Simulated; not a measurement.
# Calculated records

## AlP (F-43m):V_Al-H4 (0), core-level shifts

The cell holds 67 atoms: 31 Al, 32 P and 4 H. Cell: a = 11.014 Å, b = 11.014 Å, c = 11.014 Å, α = 90.0°, β = 90.0°, γ = 90.0°. It derives from AlP (space group F-43m). Nearest the centre at fractional (0.500, 0.500, 0.500): H64 at 1.22 Å, H66 at 1.22 Å, H65 at 1.22 Å, H67 at 1.25 Å, P8 at 2.63 Å, P46 at 2.63 Å, P31 at 2.64 Å, P53 at 2.66 Å.

- method: plane-wave PAW DFT, PBE; core-level binding energies by total-energy differences with a full core hole, atom by atom
- program: unnamed code
- settings: cutoff 420 eV, 1×1×1 k-mesh, smearing width 0.01 eV, host energy dense -647.222 eV/atom, host miss at planned k 0.0498631 eV/atom, planned k 1x1x1 Gamma-centred, labelled P_a: 62, Al_b: 0, P_c: 7, Al_d: 41, P_e: 37, Al_f: 48, P_g: 44, PAW set soft 2, cell from the host's, relaxed in a run of its own
- cost: 1 run, 2.3 min in all on 4 threads of Arm Neoverse V2, shared host (the runs of this entry)
- notes: In doubt: the core-hole state may not be the lowest, which bears on core levels. The run is spin-polarised, with a total moment of 1.00 μB a cell (absolute 1.18). One k-point samples the zone, so gaps and level spacings can miss the band edges. Keep in mind: sampling at the zone centre alone can move energies of charged and open-shell states by tenths of an eV or more in cells of this size; PBE makes the gap too small and tends to spread out bound carriers.
- shift of P 2p on P8, 2.6 Å from the centre: +0.75 eV
- shift of P 2p on P38, 4.6 Å from the centre: +0.09 eV
- shift of Al 2p on Al49, 5.5 Å from the centre: +0.07 eV
- shift of Al 2p on Al42, 4.0 Å from the centre: +0.05 eV

The largest shift is +0.75 eV, on P8: a higher binding energy, as for an atom that has lost valence charge or screens less. Total-energy differences hold the final-state screening. The far atom is only some ångströms off, so it stands for the bulk roughly; holes see their images.

[Hosts, paths, dates, database ids (printed as entryN), source tags and the programs' standing remarks are cut or masked in the printed files.]
